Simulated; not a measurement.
## Relaxing random alloy of the zinc-blende GaAs-AlAs line, x = 0.125 (64 atoms)

How does random alloy of the zinc-blende GaAs-AlAs line, x = 0.125 (64 atoms) relax, and what do bonds, charges and levels look like afterwards?

Method: Kohn-Sham DFT, PBE, PAW (set soft_2), plane waves.

Most raw output is cut from this account.

### 1. Set-up

The cell holds 64 atoms: 28 Ga, 32 As and 4 Al. Its edges and angles: a = 11.495 Å, b = 11.495 Å, c = 11.495 Å, α = 90.0°, β = 90.0°, γ = 90.0°. It derives from GaAs (zinc-blende GaAs-AlAs) and AlAs, repeated 2×2×2. Zinc-blende GaAs-AlAs: 64 atoms, 4 of 32 Ga sites given to Al at random, cell and internal coordinates interpolated linearly between the end members (Vegard's rule); not relaxed, displaced by a Gaussian of 0.02 Å. Lattice constants are starting values near those of PBE.

Limits known from the start: The host structure and its lattice constant were typed by rule, without a check against the phase diagram. Only the Γ point is sampled in the main run, in a cell whose shortest periodic width is 11 Å.

### 2. Single point at the start

The forces at the start show how far the geometry lies from a minimum of this functional.

File input.yaml:

```yaml
crystal:
  lattice:
    - [11.495, 0.0, 0.0]
    - [0.0, 11.495, 0.0]
    - [0.0, 0.0, 11.495]
  atoms:
    - { symbol: Ga, position: [0.00283, 0.99894, 0.99908] }
    - { symbol: As, position: [0.12313, 0.12651, 0.121] }
    - { symbol: Ga, position: [0.00304, 0.24868, 0.25056] }
    - { symbol: As, position: [0.12457, 0.37754, 0.37142] }
    - { symbol: Ga, position: [0.24944, 0.99933, 0.25197] }
    - { symbol: As, position: [0.37309, 0.1247, 0.37347] }
    - { symbol: Ga, position: [0.25007, 0.25101, 0.99809] }
    - { symbol: As, position: [0.37699, 0.37657, 0.12587] }
[... 52 atom lines left out ...]
    - { symbol: Ga, position: [0.74779, 0.50055, 0.75088] }
    - { symbol: As, position: [0.87725, 0.62481, 0.87393] }
    - { symbol: Ga, position: [0.75098, 0.75042, 0.50049] }
    - { symbol: As, position: [0.87487, 0.87702, 0.62564] }
kpoints:
  mp_grid: { grid: [1, 1, 1] }
hamiltonian:
  xc: pbe
scf:
  occupations: { method: fermi_dirac, width: 0.025 }
output:
  forces: true
```

On the command line:

```
> dft run input.yaml --threads 4 --pin off --max-ram 8192MiB --backend cpu --events-out ev --progress --plain --runs-dir out
```

It took 74 s on 4 threads of Intel Xeon at 2.50GHz (Skylake/Cascade Lake), shared host; peak memory 2.2 GiB.

Numbers from this run:

```
free energy            : -263488.2456 eV
free energy per atom   : -4117.0038 eV/atom
SCF cycles             : 9
r.m.s. force component : 0.2144 eV/Å
longest force          : 0.829 eV/Å
Fermi energy           : 7.552 eV
```

The r.m.s. force component of 0.21 eV/Å sets the starting point.

Length of the force by element:

```csv
element,coordination,atoms,mean length of the force (eV/Å),spread,least,most
Al,all,4,0.267,0.129,0.0813,0.431
As,all,32,0.372,0.159,0.105,0.829
Ga,all,28,0.305,0.151,0.117,0.711
```

### 3. Cell and atoms relaxed

The cell is relaxed with the atoms, since the starting lattice needn't suit this functional.

Changes to input.yaml since step 2:

```diff
@@ -15 +15,5 @@
   forces: true
+relax:
+  f_tol: 0.04
+  max_steps: 150
+  cell: {}
```

It took 4.1 min on 4 threads; peak memory 2.3 GiB; 7.9 min of CPU time.

Step by step:

```csv
step,energy less that of the first step (eV),largest force component (eV/Å),pressure (GPa),volume (Å³)
1,0.0000,0.5561,0.01,1518.89
2,-0.2910,0.1431,0.09,1515.71
3,-0.3158,0.0059,0.03,1516.90
4*,-0.3158,0.0059,0.03,1516.90
```

Relaxation steps marked * repeat the geometry before them on a plane-wave basis chosen anew for their cell, so energy and pressure can jump there.

```csv
cell as run,before,after,change
a (Å),11.495,11.490,-0.0 %
b (Å),11.495,11.487,-0.1 %
c (Å),11.495,11.492,-0.0 %
volume (Å³/atom),23.73,23.70,-0.1 %
```

The atoms that moved most (Å, as changes of fractional coordinates times the final cell):

```csv
atom,dx,dy,dz,length
As42,-0.038,0.049,-0.024,0.066
Ga57,-0.042,0.038,0.014,0.058
As2,0.025,-0.013,0.047,0.055
Ga23,-0.020,-0.027,-0.042,0.054
Ga51,0.007,0.048,-0.019,0.052
As58,-0.016,-0.049,0.006,0.052
As26,0.047,0.005,-0.012,0.049
As4,0.011,-0.022,0.038,0.046
```

The relaxation changed the energy by -4.93 meV/atom, and atoms moved by 0.031 Å r.m.s., 0.066 Å at most.

### 4. Distances and neighbours after relaxation

Bonds before and after, by the cutoffs listed below:

```csv
pair,bonds before,bonds after,mean before (Å),mean after (Å),spread before (Å),spread after (Å)
As-Ga,112,112,2.489,2.489,0.027,0.001
As-Al,16,16,2.490,2.481,0.022,0.001
```

Density 4.88 g/cm³, 23.70 Å³ an atom.

Pair distribution functions g(r), in bins of 0.2 Å:

```csv
r (Å),total,As-As,As-Ga,As-Al,Ga-Ga,Ga-Al,Al-Al
2.40,6.15,0.00,12.30,12.30,0.00,0.00,0.00
2.60,0.00,0.00,0.00,0.00,0.00,0.00,0.00
2.80,0.00,0.00,0.00,0.00,0.00,0.00,0.00
3.00,0.00,0.00,0.00,0.00,0.00,0.00,0.00
3.20,0.00,0.00,0.00,0.00,0.00,0.00,0.00
3.40,0.00,0.00,0.00,0.00,0.00,0.00,0.00
3.60,0.00,0.00,0.00,0.00,0.00,0.00,0.00
3.80,0.00,0.00,0.00,0.00,0.00,0.00,0.00
4.00,6.80,13.65,0.00,0.00,13.55,14.30,9.10
4.20,0.00,0.00,0.00,0.00,0.00,0.00,0.00
4.40,0.00,0.00,0.00,0.00,0.00,0.00,0.00
4.60,0.00,0.00,0.00,0.00,0.00,0.00,0.00
4.80,4.96,0.00,9.95,9.95,0.00,0.00,0.00
5.00,0.00,0.00,0.00,0.00,0.00,0.00,0.00
5.20,0.00,0.00,0.00,0.00,0.00,0.00,0.00
5.40,0.00,0.00,0.00,0.00,0.00,0.00,0.00
5.60,0.00,0.00,0.00,0.00,0.00,0.00,0.00
5.80,1.73,3.44,0.00,0.00,3.48,3.29,4.61
6.00,0.00,0.00,0.00,0.00,0.00,0.00,0.00
6.20,2.88,0.00,5.75,5.75,0.00,0.00,0.00
6.40,0.00,0.00,0.00,0.00,0.00,0.00,0.00
6.60,0.00,0.00,0.00,0.00,0.00,0.00,0.00
6.80,0.00,0.00,0.00,0.00,0.00,0.00,0.00
7.00,4.58,9.15,0.00,0.00,9.15,9.15,9.15
7.20,0.00,0.00,0.00,0.00,0.00,0.00,0.00
7.40,2.70,0.00,5.40,5.40,0.00,0.00,0.00
7.60,0.00,0.00,0.00,0.00,0.00,0.00,0.00
7.80,0.00,0.00,0.00,0.00,0.00,0.00,0.00
```

Bonds by pair of elements; cutoffs follow the first minimum of g(r), held within bounds set by covalent radii, and pairs that aren't listed don't count as bonded:

```csv
pair A-B,cutoff (Å),bonds,mean length (Å),spread (Å),shortest (Å),B about A,A about B
As-Ga,2.88,112,2.49,0.001,2.49,3.5,4
As-Al,2.88,16,2.48,0.001,2.48,0.5,4
```

How many atoms have how many bonded neighbours:

```csv
element,mean,4
Al,4,4
As,4,32
Ga,4,28
```

Bond angles, per cent of each kind in bins of 5°:

```csv
angle (°),As-Ga-As,Ga-As-Ga,Al-As-Ga,As-Al-As
105–110,100.0,100.0,100.0,100.0
```

Bond angles (no mean is given where the spread exceeds 20°):

```csv
angle,count,mean (°),spread (°)
As-Ga-As,168,110,0.1
Ga-As-Ga,146,109,0.1
Al-As-Ga,44,110,0.1
As-Al-As,24,110,0.1
Al-As-Al,2,110,0
```

Rings of the network by King's shortest-path rule, up to 12 atoms, one path for each pair of neighbours; H, halogens, alkali and alkaline-earth atoms are left out, and the last column divides by all other atoms, bonded or not:

```csv
ring size (atoms),rings,per network atom
6,128,2
```

With the cutoffs above, all Al atoms have 4, all As atoms have 4 and all Ga atoms have 4 bonded neighbours. The As-Ga-As angle averages 110° with a spread of 0.1°. All rings counted have 6 atoms.

### 5. Single point at the relaxed geometry

The electronic structure is read at the final geometry, in a run of its own.

File input.yaml:

```yaml
crystal:
  lattice:
    - [11.49028, -9.0e-05, 0.00023]
    - [-9.0e-05, 11.48732, -0.00015]
    - [0.00023, -0.00015, 11.49232]
  atoms:
    - { symbol: Ga, position: [0.00018, 0.00022, 0.00012] }
    - { symbol: As, position: [0.12531, 0.12537, 0.12508] }
    - { symbol: Ga, position: [0.00029, 0.25015, 0.25021] }
    - { symbol: As, position: [0.12553, 0.37559, 0.37477] }
    [... 54 atom lines left out ...]
    - { symbol: Ga, position: [0.50009, 0.75019, 0.75013] }
    - { symbol: As, position: [0.6252, 0.87526, 0.875] }
    - { symbol: Ga, position: [0.75014, 0.50007, 0.7501] }
    - { symbol: As, position: [0.87506, 0.62516, 0.87498] }
    - { symbol: Ga, position: [0.75013, 0.7503, 0.50016] }
    - { symbol: As, position: [0.87513, 0.87529, 0.6253] }
kpoints:
  mp_grid: { grid: [1, 1, 1] }
hamiltonian:
  xc: pbe
scf:
  occupations: { method: fermi_dirac, width: 0.025 }
output:
  forces: true
  stress: true
  populations: true
  dos:
    method: { smearing: { sigma: 0.08 } }
    de: 0.05
    projected: { site_lists: { Al: [Al], As: [As], Ga: [Ga] } }
  eigenvalues: true
  write_density: true
  write_potential: true
  volumetric_format: npy
```

Run time: 1.9 min. Hardware: 4 threads; peak memory 2.3 GiB.

Read from the output:

```
free energy                                      : -263488.5614 eV
free energy per atom                             : -4117.0088 eV/atom
SCF cycles                                       : 9
pressure                                         : 0.03303 GPa
r.m.s. force component                           : 0.00211 eV/Å
longest force                                    : 0.00646 eV/Å
Fermi energy                                     : 7.566 eV
gap (highest filled to lowest empty level) : 0.3307 eV
spilling of the projection                       : 0.001516
```

Löwdin charges by element (they lack the spilled electrons, 0.020 e an atom on average):

```csv
element,coordination,atoms,mean charge (e),spread,least,most
Al,all,4,0.406,7.0e-4,0.405,0.407
As,all,32,-0.0849,0.0509,-0.210,-0.0427
Ga,all,28,0.0853,0.0011,0.0832,0.0879
```

Charge against the make-up of the first shell:

```csv
Ga neighbours of As,atoms,mean charge (e)
2,2,-0.21
3,12,-0.126
4,18,-0.043
```

Density of states as counts of states in windows of 1 eV (from the Fermi level), total and the larger projections:

```csv
from (eV),to (eV),total,As p,Ga p,Ga s,As s,Ga d
-18,-16,0.0,0.0,0.0,0.0,0.0,0.0
-16,-15,27.6,0.1,0.1,0.0,0.5,26.9
-15,-14,252.4,0.7,0.1,0.0,0.8,250.6
-14,-13,0.0,0.0,0.0,0.0,0.0,0.0
-13,-12,2.0,0.0,0.0,0.7,1.2,0.0
-12,-11,26.8,0.9,4.6,4.3,15.4,0.5
-11,-10,35.2,0.4,6.9,1.9,23.6,0.9
-10,-7,0.0,0.0,0.0,0.0,0.0,0.0
-7,-6,26.0,11.2,1.3,12.2,0.3,0.0
-6,-5,24.0,10.2,1.8,7.9,2.5,0.1
-5,-4,9.7,4.2,0.2,2.9,1.8,0.1
-4,-3,50.3,29.4,15.7,1.4,0.7,0.2
-3,-2,12.0,7.8,3.7,0.0,0.0,0.0
-2,-1,64.0,45.9,15.6,0.0,0.0,0.3
-1,0,6.0,5.2,0.7,0.0,0.0,0.0
0,1,10.0,1.0,1.7,3.7,2.6,0.0
1,2,23.7,5.3,7.8,4.7,1.8,0.0
2,3,29.9,7.5,9.1,5.4,3.5,0.0
3,4,12.4,2.3,5.9,0.6,1.0,0.0
4,5,42.0,13.7,14.1,3.8,0.5,0.1
```

The stored curve holds about 536 of the 856 electrons; the rest, give or take the few that broadening carries across the Fermi level, lie in deeper levels below its range.

The levels nearest the highest filled one (over half full), pooled over k-points and spins:

```csv
level less the highest filled one (eV),occupation
-1.03,2
-1.03,2
-1.02,2
-0.003,2.00
-8.0e-4,2.00
0,2.00
0.331,0.005
0.873,0
0.965,0
0.974,0
1.06,0
1.52,0
```

Electrostatic potential energy in the ac plane at fractional y = 0.250, with atoms of Ga and Al within 0.2 Å of it. With pseudopotentials it is smooth inside the atoms' cores, unlike the true potential.

Ten even steps from '0' (-15 eV) to '9' (11 eV), each cell a mean:
```
99998610003799999999861000379999
99999853247899999999985324789999
99999988889999999999998888999999
67899999999998766788999999999887
01589999999987422258999999999731
00279999999985246337999999998500
00379999999986234237999999998610
24789999999998533478999999999863
88899999999999888889999999999988
99999887678999999999987667889999
99999731015899999999874222589999
99998500002799999999852463279999
99998610003799999999862342379999
99999853247899999999985334789999
99999988889999999999998888899999
67899999999998876789999999999887
01589999999997310258999999999731
00279999999985000027999999998500
00379999999986100037999999998610
24789999999998632478999999999863
88899999999999888889999999999988
99999887678999999999988767899999
99999731015899999999973101589999
99998500002799999999850000279999
```
Columns run along a (11.5 Å; values clipped at the 3rd and 97th percentile), rows up along c (11.5 Å). Atoms in or near the plane, at fractional coordinates: Ga at (0.00, 0.25), Ga at (0.25, 0.00), Ga at (0.00, 0.75), Ga at (0.25, 0.50), Ga at (0.50, 0.25), Ga at (0.75, 0.00), Al at (0.50, 0.75), Al at (0.75, 0.50).

Valence density in the ac plane at fractional y = 0.250, with atoms of Ga and Al within 0.2 Å of it. It is the smooth field of the valence electrons, not physical close to the nuclei.

Values in e/Å³, 13 rows by 16 columns, each cell a mean:
```
 0  0  0  3  5  0  0  0  0  0  0  3  5  0  0  0
 0  0  0  0  0  0  0  0  0  0  0  0  0  0  0  0
 5  0  0  0  0  0  0  0  0  0  0  0  0  0  0  3
11  0  0  0  0  0  0  0  0  0  0  0  0  0  0  5
 0  0  0  0  0  0  0  0  0  0  0  0  0  0  0  0
 0  0  0  1  1  0  0  0  0  0  0  0  0  0  0  0
 0  0  0  7 14  0  0  0  0  0  0  0  0  0  0  0
 0  0  0  0  0  0  0  0  0  0  0  0  0  0  0  0
 0  0  0  0  0  0  0  0  0  0  0  0  0  0  0  0
14  0  0  0  0  0  0  7 14  0  0  0  0  0  0  7
 2  0  0  0  0  0  0  1  2  0  0  0  0  0  0  1
 0  0  0  0  0  0  0  0  0  0  0  0  0  0  0  0
 0  0  0  5 10  0  0  0  0  0  0  5 10  0  0  0
```
Columns run along a (11.5 Å), rows up along c (11.5 Å). Atoms in or near the plane, at fractional coordinates: Ga at (0.00, 0.25), Ga at (0.25, 0.00), Ga at (0.00, 0.75), Ga at (0.25, 0.50), Ga at (0.50, 0.25), Ga at (0.75, 0.00), Al at (0.50, 0.75), Al at (0.75, 0.50).

Mean Löwdin charges: Al +0.41, As -0.08, Ga +0.09 e. Charges this small depend on the projection, at times even in sign. The charge on As changes by +0.083 e for each Ga neighbour that takes the place of another kind, on average. Just under the Fermi level the largest share is As p (87 % of the projected weight), just over it Ga s (54 % of the projected weight).

A closer look about Al29, one of the 4 Al atoms: 17 atoms, nearest first, numbered in the order of the input, with positions taken from that point.

```csv
atom,x,y,z,distance (Å),bonds,Löwdin charge (e)
Al29,0.00,0.00,0.00,0.00,4,0.41
As26,-1.43,1.43,-1.43,2.48,4,-0.13
As30,1.43,1.43,1.43,2.48,4,-0.13
As12,-1.43,-1.43,1.43,2.48,4,-0.13
As16,1.44,-1.44,-1.42,2.48,4,-0.21
Ga15,0.00,-2.87,-2.87,4.06,4,0.09
Ga25,-2.87,0.00,-2.87,4.06,4,0.09
Ga11,-2.87,-2.87,0.00,4.06,4,0.09
Ga31,0.00,2.87,-2.87,4.06,4,0.09
Ga27,-2.87,2.87,0.00,4.06,4,0.09
Ga59,2.87,2.87,0.00,4.06,4,0.08
Ga57,2.87,0.00,-2.87,4.06,4,0.09
Ga49,2.87,0.00,2.87,4.06,4,0.09
Ga7,0.00,-2.87,2.87,4.06,4,0.09
Al43,2.87,-2.87,0.00,4.06,4,0.41
Ga17,-2.87,0.00,2.88,4.06,4,0.09
Ga23,0.00,2.87,2.88,4.06,4,0.09
```

The column of bonds counts only the pairs As-Ga within 2.88 Å, As-Al within 2.88 Å; other neighbours, such as metal atoms beside each other in a compound, aren't counted, and periodic images can show an atom twice.

### 6. K-mesh 2×2×2

Large cells are often run on few k-points; this run checks whether the reference had enough.

Changes to input.yaml since step 5:

```diff
@@ -8,3 +8,3 @@
 kpoints:
-  mp_grid: { grid: [1, 1, 1] }
+  mp_grid: { grid: [2, 2, 2] }
 hamiltonian:
@@ -22,4 +22 @@
   eigenvalues: true
-  write_density: true
-  write_potential: true
-  volumetric_format: npy
```

It took 14 min on 4 threads; peak memory 6 GiB.

The program notes that it cut back its work space to fit the memory limit.

Geometry and reference: those of the single point at the relaxed geometry.

Forces differ from those of the single point at the relaxed geometry by 3.6 meV/Å r.m.s.; the energy by -90 meV/atom, the pressure by -0.13 GPa and the gap by +0.014 eV. It took 14 min and 9 cycles; the reference's time can't be set against it, since the two runs asked for unlike analyses.

[end of part 1 of 2]

[Logs are printed without paths, hosts, clocks, repeated set-up lines and the standing remarks that a program may print on its own settings, such as how far it seeks lower states.]

[Hosts, paths, dates, database ids (printed as entryN), source tags and the programs' standing remarks are cut or masked in the printed files.]
